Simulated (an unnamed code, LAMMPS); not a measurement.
# How settings change the result for amorphous polythiophene (as short chains C30S7H20) at 400 K (114 atoms), part 2 of 3

One fixed geometry of amorphous polythiophene (as short chains C30S7H20) at 400 K (114 atoms) is solved on a ladder of settings. A setting counts as converged where the r.m.s. difference of forces stays under 1 % of the r.m.s. force.

unnamed code; Kohn-Sham DFT, PBE+D4, PAW (set soft_2), plane waves.

The cell: 60 C, 14 S and 40 H. The network of contacts between molecules at the start is that of the classical potential that made the cell. The density was typed from a rule of thumb and may lie off the real one at this temperature. Only the Γ point is sampled in the main run, in a cell whose shortest periodic width is 12 Å.

So far. Step 3 (Plane-wave single point): The r.m.s. force component of 1.2 eV/Å and the pressure of 3.7 GPa set the scale for the differences below.

## Step 4: Support functions medium

The cell is solved in localised support functions.

This step: Kohn-Sham DFT, PBE+D4, PAW (set soft_2), localised support functions (medium) (unnamed code).

Input file input.yaml:

```yaml
crystal:
  lattice:
    - [11.61522, 0.0, 0.0]
    - [0.0, 11.61522, 0.0]
    - [0.0, 0.0, 11.61522]
  atoms:
    [... the 114 atom lines of step 3 ...]
kpoints:
  mp_grid: { grid: [1, 1, 1] }
hamiltonian:
  xc: pbe
  dispersion: d4
scf:
  occupations: { method: fermi_dirac, width: 0.05 }
  eigensolver: { kind: { support_functions: { accuracy: medium } } }
  max_iter: 150
output:
  forces: true
  stress: true
  populations: true
  dos:
    method: { smearing: { sigma: 0.1 } }
    de: 0.1
    projected: { site_lists: { C: [C], H: [H], S: [S] } }
  eigenvalues: true
```

The run is started by

```sh
$ dft run input.yaml --threads 4 --pin off --max-ram 8192MiB --backend cpu --events-out ev --progress --plain --runs-dir out
```

Numbers of over 12 decimals in the logs are rounded to 6 here.

What it wrote:

```text
Warning: scf.eigensolver.kind.support_functions: disabling space-group detection — the functions' gradient is summed over unrotated k-points, so no spatial operation reduces the k-mesh or symmetrises the density; time reversal is kept, so that k and −k are solved as one point where they differ and the mesh holds both, and exact exchange and, on two spinor components, a DFT+U term hold to it where the run has them: [...]
settings of this run that can trade accuracy for cost: scf.eigensolver.kind.support_functions [...]
[...]
Crystal: 114 atoms, lattice volume = 1567.048 Å³
Basis set: ecut = 420 eV, 30647 PW (Γ), exchange–correlation on 160×160×160 points (8 copies of the dense FFT grid, shifted against one another)
Bands: 219, of which v1, the nominal top of the filled ones, is band 182 counted from 1 (181 counted from 0)
Symmetry: 1 space group operations
k-points: 1
[...]
SCF iter   1: F=—  HF=-28351.954092 eV  |F-HF|=—  |Δ(HF+E_count)|=         —  Δρ=1.09e-1  dr2=2.69e2  ethr=1.00e-1
[...]
SCF iter  12: F=—  HF=-28317.309357 eV  |F-HF|=—  |Δ(HF+E_count)|=   1.16e-3  Δρ=1.11e-5  dr2=5.85e-6  ethr=5.94e-9  κ⁻¹=2.9e-5(r=7)
SCF iter  13: F=-28317.310272 eV  HF=-28317.310272 eV  |F-HF|=1.10e-7  |Δ(HF+E_count)|=   9.15e-4  Δρ=4.49e-6  dr2=7.81e-7  ethr=1.61e-9
SCF 1 converged in 13 iterations: F = -28317.321604 eV  dr2 = 7.81e-7
[...]
output.dos: on the support functions the solved levels are converged up to 3.019 eV from the Fermi level, so that the curves end at 2.377 eV, below the run's highest bands: a larger scf.n_extra_bands or scf.max_iter (beside forces or a stress its default or more) can extend them
SCF converged after 13 iterations
Stability not checked: this state was not tested for a lower state beside it, because the mixer in use, unlike msr1, does not test its closes by its own steps (another_mixer; see scf.mixing.algorithm and scf.lower_state_search)
Free energy (F): -28317.321604 eV
[...]
Internal energy: -28317.321602 eV  (E = F + TS)
E sigma→0 (E₀):  -28317.321603 eV
Entropy (-TS):   -0.000003 eV (-0.000 meV/atom)
Fermi energy:    2.496367 eV
[...]
Σ components = -28317.321604   (vs F -28317.321604, Δ=0.00e0)
--- Forces (eV/Å), atoms counted from 1 ---
  atom   1  C      1.46142037     0.62298471    -2.17727822
  atom   2  C     -0.37718620     0.26841174     2.43198818
  atom   3  C     -0.47831546     0.69897152     0.61442635
  atom   4  C     -0.59553320    -1.36027302    -1.30538793
[...]
atom 114  H     -0.76620087    -0.05010161    -0.15241087
  max |Σ_I F_I| component: 1.02e-2 eV/Å
--- Stress (GPa, compression-positive) ---
        3.725837      -0.756387      -2.142114
       -0.756383       3.004475       1.276424
       -2.142122       1.276429       4.383194
  P = ⅓ Tr σ = 3.7045 GPa (37.045 kbar)
--- Band table (eV) ---
[...]
--- Löwdin populations: 114 sites ---
  site symbol       q [e]
     0      C      4.4864
     1      C      4.0740
     2      C      4.1603
[...]
113      H      0.7963
  spilling = 0.012978 (of n_electrons = 364.000000)
[...]
```

Wall time 2.7 min (4 threads of Arm Neoverse N1, shared host); peak memory 2.2 GiB; 10 min of CPU time.

The program notes that the band table was not solved further than the SCF left it and it switched symmetry off.

Keys that differ from the reference: support_functions.accuracy = "medium" and scf.max_iter = 150.

Forces differ from the reference by 4.1 meV/Å r.m.s., 0.36 % of their size, within a tolerance of 1 %; the energy by -3.1 meV/atom. It took 2.7 min and 13 cycles; the reference's time can't be set against it, since the two runs asked for unlike analyses.

## Step 5: Support functions high

With localised support functions most steps grow linearly with size, though the diagonalisation grows faster unless the density matrix is cut; this run measures error and cost at this size.

This step: Kohn-Sham DFT, PBE+D4, PAW (set soft_2), localised support functions (high) (unnamed code).

Changes to input.yaml since step 4:

```diff
@@ -14,3 +14,3 @@
   occupations: { method: fermi_dirac, width: 0.05 }
-  eigensolver: { kind: { support_functions: { accuracy: medium } } }
+  eigensolver: { kind: { support_functions: { accuracy: high } } }
   max_iter: 150
```

What it wrote:

```text
[...]
Crystal: 114 atoms, lattice volume = 1567.048 Å³
Basis set: ecut = 420 eV, 30647 PW (Γ), exchange–correlation on 180×180×180 points (8 copies of the dense FFT grid, shifted against one another)
Bands: 219, of which v1, the nominal top of the filled ones, is band 182 counted from 1 (181 counted from 0)
Symmetry: 1 space group operations
k-points: 1
[...]
SCF iter   1: F=—  HF=-28352.043353 eV  |F-HF|=—  |Δ(HF+E_count)|=         —  Δρ=1.10e-1  dr2=2.72e2  ethr=1.00e-1
[...]
SCF iter  16: F=—  HF=-28317.318405 eV  |F-HF|=—  |Δ(HF+E_count)|=   2.48e-4  Δρ=6.42e-7  dr2=1.55e-8  ethr=1.48e-11  κ⁻¹=6.8e-6(r=7)
SCF iter  17: F=-28317.318561 eV  HF=-28317.318561 eV  |F-HF|=6.69e-10  |Δ(HF+E_count)|=   1.56e-4  Δρ=2.89e-7  dr2=2.67e-9  ethr=4.27e-12
SCF 1 converged in 17 iterations: F = -28317.320050 eV  dr2 = 2.67e-9
[...]
SCF converged after 17 iterations
[...]
Free energy (F): -28317.320050 eV
[...]
Internal energy: -28317.320048 eV  (E = F + TS)
E sigma→0 (E₀):  -28317.320049 eV
Entropy (-TS):   -0.000003 eV (-0.000 meV/atom)
Fermi energy:    2.496298 eV
[...]
Σ components = -28317.320050   (vs F -28317.320050, Δ=0.00e0)
--- Forces (eV/Å), atoms counted from 1 ---
  atom   1  C      1.46124210     0.62205079    -2.17798668
  atom   2  C     -0.37762865     0.26906440     2.43245724
  atom   3  C     -0.47789510     0.69784051     0.61457855
  atom   4  C     -0.59513368    -1.36141952    -1.30631821
[...]
atom 114  H     -0.76612574    -0.05003051    -0.15271166
  max |Σ_I F_I| component: 5.61e-4 eV/Å
--- Stress (GPa, compression-positive) ---
        3.725779      -0.756494      -2.143622
       -0.756493       3.003240       1.277182
       -2.143623       1.277181       4.381260
  P = ⅓ Tr σ = 3.7034 GPa (37.034 kbar)
--- Band table (eV) ---
[...]
--- Löwdin populations: 114 sites ---
  site symbol       q [e]
     0      C      4.4864
     1      C      4.0740
     2      C      4.1603
[...]
113      H      0.7963
  spilling = 0.012977 (of n_electrons = 364.000000)
[...]
```

It took 8.7 min on 4 threads; peak memory 5.2 GiB.

Keys that differ from the reference: support_functions.accuracy = "high" and scf.max_iter = 150.

Forces differ from the reference by 4.2 meV/Å r.m.s., 0.36 % of their size, within a tolerance of 1 %; the energy by -3.1 meV/atom. It took 8.7 min and 17 cycles; the reference's time can't be set against it, since the two runs asked for unlike analyses.

## Step 6: Functional PBEsol+D4

PBEsol restores the gradient expansion of exchange for slowly varying densities and usually gives shorter bonds in solids than PBE. Besides, the parameters of the dispersion term change with the functional.

This step: Kohn-Sham DFT, PBEsol+D4, PAW (set soft_2), plane waves (unnamed code).

input.yaml, the sections that differ from step 5:

```yaml
hamiltonian:
  xc: pbesol
  dispersion: d4
scf:
  occupations: { method: fermi_dirac, width: 0.05 }
output:
  forces: true
  stress: true
  populations: true
  dos:
    method: { smearing: { sigma: 0.08 } }
    de: 0.1
    projected: { site_lists: { C: [C], H: [H], S: [S] } }
  eigenvalues: true
# crystal, kpoints: as in step 5
```

What it wrote:

```text
[...]
Crystal: 114 atoms, lattice volume = 1567.048 Å³
Basis set: ecut = 420 eV, 30647 PW (Γ), exchange–correlation on 160×160×160 points (8 copies of the dense FFT grid, shifted against one another)
Bands: 296, of which v1, the nominal top of the filled ones, is band 182 counted from 1 (181 counted from 0)
Symmetry: 1 space group operations
[...]
k-points: 1
[...]
SCF iter   1: F=—  HF=-27807.020878 eV  |F-HF|=—  |Δ(HF+E_count)|=         —  Δρ=7.23e-3  dr2=1.47e0  ethr=1.77e-3  ⟨swp⟩=5.0  Hψ=1246  notcnv=0  defer=96
[...]
SCF iter   9: F=—  HF=-27806.666833 eV  |F-HF|=—  |Δ(HF+E_count)|=   2.46e-6  Δρ=4.09e-6  dr2=4.43e-7  ethr=5.92e-10  ⟨swp⟩=2.0  Hψ=360  notcnv=0  defer=103
SCF iter  10: F=-27806.666834 eV  HF=-27806.666834 eV  |F-HF|=2.05e-8  |Δ(HF+E_count)|=   3.52e-7  Δρ=1.46e-6  dr2=5.60e-8  ethr=2.75e-11  ⟨swp⟩=17.0  Hψ=2047  notcnv=0
SCF 1 converged in 10 iterations: F = -27806.666834 eV  dr2 = 5.60e-8
[...]
SCF converged after 10 iterations
Free energy (F): -27806.666834 eV
[...]
Internal energy: -27806.666831 eV  (E = F + TS)
E sigma→0 (E₀):  -27806.666832 eV
Entropy (-TS):   -0.000003 eV (-0.000 meV/atom)
Fermi energy:    2.447939 eV
[...]
Σ components = -27806.666834   (vs F -27806.666834, Δ=0.00e0)
--- Forces (eV/Å), atoms counted from 1 ---
  atom   1  C      1.71829190     0.53113016    -2.40593565
  atom   2  C     -0.33758535     0.30943662     2.47672240
  atom   3  C     -0.22351721     0.92239095     0.64269901
  atom   4  C     -0.68923891    -1.13659337    -1.14811749
[...]
atom 114  H     -0.84240574    -0.10387778    -0.20913851
  max |Σ_I F_I| component: 1.05e-4 eV/Å
--- Stress (GPa, compression-positive) ---
        3.005299      -0.617946      -1.842777
       -0.617946       2.401845       1.118304
       -1.842777       1.118304       3.772669
  P = ⅓ Tr σ = 3.0599 GPa (30.599 kbar)
--- Band table (eV) ---
[...]
--- Löwdin populations: 114 sites ---
  site symbol       q [e]
     0      C      4.5050
     1      C      4.0727
     2      C      4.1673
[...]
113      H      0.7909
  spilling = 0.012563 (of n_electrons = 364.000000)
```

Run time: 36 s. Hardware: 4 threads; peak memory 1.6 GiB.

Forces differ from the reference by 118 meV/Å r.m.s., 10 % of their size; the pressure by -0.66 GPa.

## Step 7: Own harder PAW set (820 eV)

The potentials are swapped, which tests an error that a higher cutoff doesn't remove. Both sets freeze the same number of core electrons. Besides, the cutoff goes from 420 to 820 eV.

This step: Kohn-Sham DFT, PBE+D4, PAW (dft set), plane waves (unnamed code).

input.yaml, the sections that differ from step 6:

```yaml
hamiltonian:
  xc: pbe
  dispersion: d4
  pseudopotentials: { kind: paw, source: dft }
output:
  forces: true
  stress: true
  populations: intrinsic
  dos:
    method: { smearing: { sigma: 0.15 } }
    de: 0.1
    projected: { site_lists: { C: [C], H: [H], S: [S] } }
  eigenvalues: true
# crystal, kpoints, scf: as in step 6
```

What it wrote:

```text
[...]
Crystal: 114 atoms, lattice volume = 1567.048 Å³
Basis set: ecut = 820 eV, 83599 PW (Γ), exchange–correlation on 250×250×250 points (8 copies of the dense FFT grid, shifted against one another)
Bands: 296, of which v1, the nominal top of the filled ones, is band 182 counted from 1 (181 counted from 0)
Symmetry: 1 space group operations
[...]
k-points: 1
[...]
SCF iter   1: F=—  HF=-28399.422973 eV  |F-HF|=—  |Δ(HF+E_count)|=         —  Δρ=1.09e-1  dr2=2.69e2  ethr=3.10e-3  ⟨swp⟩=6.0  Hψ=1536  notcnv=0  defer=87
[...]
SCF iter  12: F=—  HF=-28316.582677 eV  |F-HF|=—  |Δ(HF+E_count)|=   2.19e-7  Δρ=2.39e-6  dr2=1.19e-7  ethr=2.60e-10  ⟨swp⟩=2.0  Hψ=331  notcnv=0  defer=103
SCF iter  13: F=-28316.582677 eV  HF=-28316.582677 eV  |F-HF|=1.27e-8  |Δ(HF+E_count)|=   1.82e-8  Δρ=1.05e-6  dr2=2.73e-8  ethr=2.75e-11  ⟨swp⟩=23.0  Hψ=2903  notcnv=0
SCF 1 converged in 13 iterations: F = -28316.582677 eV  dr2 = 2.73e-8
[...]
SCF converged after 13 iterations
Free energy (F): -28316.582677 eV
[...]
Internal energy: -28316.582675 eV  (E = F + TS)
E sigma→0 (E₀):  -28316.582676 eV
Entropy (-TS):   -0.000003 eV (-0.000 meV/atom)
Fermi energy:    2.514150 eV
[...]
Σ components = -28316.582677   (vs F -28316.582677, Δ=0.00e0)
--- Forces (eV/Å), atoms counted from 1 ---
  atom   1  C      1.46392154     0.61503429    -2.17569514
  atom   2  C     -0.38202922     0.26925129     2.43470602
  atom   3  C     -0.48720715     0.69218387     0.61434547
  atom   4  C     -0.59077570    -1.36212533    -1.30957743
[...]
atom 114  H     -0.77238082    -0.05307582    -0.15550128
  max |Σ_I F_I| component: 5.25e-5 eV/Å
--- Stress (GPa, compression-positive) ---
        3.722433      -0.754363      -2.140068
       -0.754363       2.997748       1.274756
       -2.140068       1.274756       4.379438
  P = ⅓ Tr σ = 3.6999 GPa (36.999 kbar)
--- Band table (eV) ---
[...]
--- intrinsic populations: 114 sites ---
  site symbol       q [e]
     0      C      4.5388
     1      C      4.1237
     2      C      4.2146
[...]
113      H      0.8170
  spilling = -0.000000 (of n_electrons = 364.000000)
```

It took 1.8 min on 4 threads; peak memory 4.4 GiB.

Keys that differ from the reference: hamiltonian.pseudopotentials.kind = "paw" and hamiltonian.pseudopotentials.source = "dft".

Forces differ from the reference by 5.8 meV/Å r.m.s., 0.50 % of their size; the pressure by -0.023 GPa. It took 1.8 min and 13 cycles; the reference's time can't be set against it, since the two runs asked for unlike analyses.

## Step 8: Functional revPBE+D4

This functional strengthens the gradient correction of exchange, which tends to weaken binding against PBE. Besides, the parameters of the dispersion term change with the functional.

This step: Kohn-Sham DFT, revPBE+D4, PAW (set soft_2), plane waves (unnamed code).

Changes to input.yaml since step 7:

```diff
@@ -10,5 +10,4 @@
 hamiltonian:
-  xc: pbe
+  xc: revpbe
   dispersion: d4
-  pseudopotentials: { kind: paw, source: dft }
 scf:
@@ -18,3 +17,3 @@
   stress: true
-  populations: intrinsic
+  populations: true
   dos:
```

What it wrote:

```text
[...]
Crystal: 114 atoms, lattice volume = 1567.048 Å³
Basis set: ecut = 420 eV, 30647 PW (Γ), exchange–correlation on 160×160×160 points (8 copies of the dense FFT grid, shifted against one another)
Bands: 296, of which v1, the nominal top of the filled ones, is band 182 counted from 1 (181 counted from 0)
Symmetry: 1 space group operations
[...]
k-points: 1
[...]
SCF iter   1: F=—  HF=-28426.609854 eV  |F-HF|=—  |Δ(HF+E_count)|=         —  Δρ=7.10e-3  dr2=1.48e0  ethr=1.77e-3  ⟨swp⟩=6.0  Hψ=1386  notcnv=0  defer=52
[...]
SCF iter   9: F=—  HF=-28426.306846 eV  |F-HF|=—  |Δ(HF+E_count)|=   5.75e-7  Δρ=3.53e-6  dr2=2.71e-7  ethr=4.82e-10  ⟨swp⟩=2.0  Hψ=361  notcnv=0  defer=103
SCF iter  10: F=-28426.306846 eV  HF=-28426.306846 eV  |F-HF|=9.02e-10  |Δ(HF+E_count)|=   1.58e-7  Δρ=1.29e-6  dr2=4.27e-8  ethr=2.75e-11  ⟨swp⟩=16.0  Hψ=1916  notcnv=0
SCF 1 converged in 10 iterations: F = -28426.306846 eV  dr2 = 4.27e-8
[...]
SCF converged after 10 iterations
Free energy (F): -28426.306846 eV
[...]
Internal energy: -28426.306844 eV  (E = F + TS)
E sigma→0 (E₀):  -28426.306845 eV
Entropy (-TS):   -0.000002 eV (-0.000 meV/atom)
Fermi energy:    2.606260 eV
[...]
Σ components = -28426.306846   (vs F -28426.306846, Δ=0.00e0)
--- Forces (eV/Å), atoms counted from 1 ---
  atom   1  C      1.35955742     0.64260274    -2.07951593
  atom   2  C     -0.39047404     0.31141101     2.44115489
  atom   3  C     -0.64623733     0.53518858     0.60907196
  atom   4  C     -0.52274882    -1.51358875    -1.41513166
[...]
atom 114  H     -0.76864203    -0.03966173    -0.15663488
  max |Σ_I F_I| component: 1.47e-4 eV/Å
--- Stress (GPa, compression-positive) ---
        4.113827      -0.748406      -2.342934
       -0.748406       3.243661       1.398003
       -2.342934       1.398003       4.708388
  P = ⅓ Tr σ = 4.0220 GPa (40.220 kbar)
--- Band table (eV) ---
[...]
--- Löwdin populations: 114 sites ---
  site symbol       q [e]
     0      C      4.4768
     1      C      4.0744
     2      C      4.1566
[...]
113      H      0.7977
  spilling = 0.013311 (of n_electrons = 364.000000)
```

It took 33 s on 4 threads; peak memory 1.6 GiB.

Forces differ from the reference by 75 meV/Å r.m.s., 6.5 % of their size; the pressure by +0.30 GPa and the gap by +0.017 eV.

## Step 9: K-mesh 2×2×2

A denser mesh tests the sampling of the Brillouin zone.

This step: Kohn-Sham DFT, PBE+D4, PAW (set soft_2), plane waves (unnamed code).

input.yaml, the sections that differ from step 8:

```yaml
kpoints:
  mp_grid: { grid: [2, 2, 2] }
hamiltonian:
  xc: pbe
  dispersion: d4
output:
  forces: true
  stress: true
  populations: true
  dos:
    method: { smearing: { sigma: 0.1 } }
    de: 0.1
    projected: { site_lists: { C: [C], H: [H], S: [S] } }
  eigenvalues: true
# crystal, scf: as in step 8
```

What it wrote:

```text
[...]
Crystal: 114 atoms, lattice volume = 1567.048 Å³
Basis set: ecut = 420 eV, 30647 PW (Γ), exchange–correlation on 160×160×160 points (8 copies of the dense FFT grid, shifted against one another)
Bands: 296, of which v1, the nominal top of the filled ones, is band 182 counted from 1 (181 counted from 0)
Symmetry: 1 space group operations
[...]
k-points: 8
[...]
SCF iter   1: F=—  HF=-28317.339720 eV  |F-HF|=—  |Δ(HF+E_count)|=         —  Δρ=6.99e-3  dr2=1.54e0  ethr=1.77e-3  ⟨swp⟩=5.9  Hψ=10939  notcnv=0  defer=457
[...]
SCF iter   9: F=—  HF=-28316.961117 eV  |F-HF|=—  |Δ(HF+E_count)|=   2.79e-7  Δρ=3.40e-6  dr2=2.68e-7  ethr=4.39e-10  ⟨swp⟩=2.0  Hψ=2872  notcnv=0  defer=832
SCF iter  10: F=-28316.961117 eV  HF=-28316.961117 eV  |F-HF|=1.79e-8  |Δ(HF+E_count)|=   4.28e-8  Δρ=1.26e-6  dr2=4.20e-8  ethr=2.75e-11  ⟨swp⟩=15.8  Hψ=15782  notcnv=0
SCF 1 converged in 10 iterations: F = -28316.961117 eV  dr2 = 4.20e-8
[...]
SCF converged after 10 iterations
Free energy (F): -28316.961117 eV
[...]
Internal energy: -28316.961114 eV  (E = F + TS)
E sigma→0 (E₀):  -28316.961115 eV
Entropy (-TS):   -0.000003 eV (-0.000 meV/atom)
Fermi energy:    2.476657 eV
[...]
Σ components = -28316.961117   (vs F -28316.961117, Δ=0.00e0)
--- Forces (eV/Å), atoms counted from 1 ---
  atom   1  C      1.46027320     0.62834405    -2.15569835
  atom   2  C     -0.35971783     0.25494967     2.43356259
  atom   3  C     -0.48534512     0.70484514     0.60422185
  atom   4  C     -0.59288352    -1.35023418    -1.29824969
[...]
atom 114  H     -0.76652960    -0.04849138    -0.14354383
  max |Σ_I F_I| component: 1.07e-4 eV/Å
--- Stress (GPa, compression-positive) ---
        3.748729      -0.758075      -2.162374
       -0.758075       3.005866       1.282404
       -2.162374       1.282404       4.419215
  P = ⅓ Tr σ = 3.7246 GPa (37.246 kbar)
--- Band table (eV; the first three rows and the last of 8) ---
[...]
--- Löwdin populations: 114 sites ---
  site symbol       q [e]
     0      C      4.4865
     1      C      4.0739
     2      C      4.1607
[...]
113      H      0.7954
  spilling = 0.012980 (of n_electrons = 364.000000)
```

Elapsed: 4.7 min, on 4 threads; peak memory 6.1 GiB; 18 min of CPU time.

The program notes that it cut back its work space to fit the memory limit.

Forces differ from the reference by 7.5 meV/Å r.m.s., 0.65 % of their size, within a tolerance of 1 %; the gap by -0.056 eV. It took 4.7 min and 10 cycles; the reference's time can't be set against it, since the two runs asked for unlike analyses.

## Step 10: The ladder side by side

Differences are against the plane-wave reference (Kohn-Sham DFT, PBE+D4, PAW (set soft_2), plane waves), whose r.m.s. force component is 1.16 eV/Å. Energies are set beside the reference only for runs with its functional, potentials and electron count. Times are for 4 threads of Arm Neoverse N1, shared host. The reference's time includes ELF and grids, which some other runs skip.

```csv
run,"Δ force, r.m.s. (meV/Å)",share of r.m.s. force (%),Δ energy (meV/atom),Δ pressure (GPa),Δ gap (eV),cycles,time,host memory (GiB)
reference,-,-,-,-,-,10,36 s,1.6
support functions medium,4.13,0.357,-3.12,-0.0182,-1.0e-4,13,2.7 min,2.2
support functions high,4.17,0.36,-3.11,-0.0192,0,17,8.7 min,5.2
functional PBEsol+D4,118,10.2,-,-0.663,-0.0049,10,36 s,1.6
own harder PAW set (820 eV),5.80,0.502,-,-0.0228,-7.0e-4,13,1.8 min,4.4
functional revPBE+D4,75.1,6.49,-,0.299,0.0166,10,33 s,1.6
k-mesh 2×2×2,7.54,0.651,0.0399,0.0019,-0.0562,10,4.7 min,6.1
```

[end of part 2 of 3]

[Logs are printed without paths, hosts, clocks, repeated set-up lines and the standing remarks that a program may print on its own settings, such as how far it seeks lower states.]

[Hosts, paths, dates, database ids (printed as entryN), source tags and the programs' standing remarks are cut or masked in the printed files.]
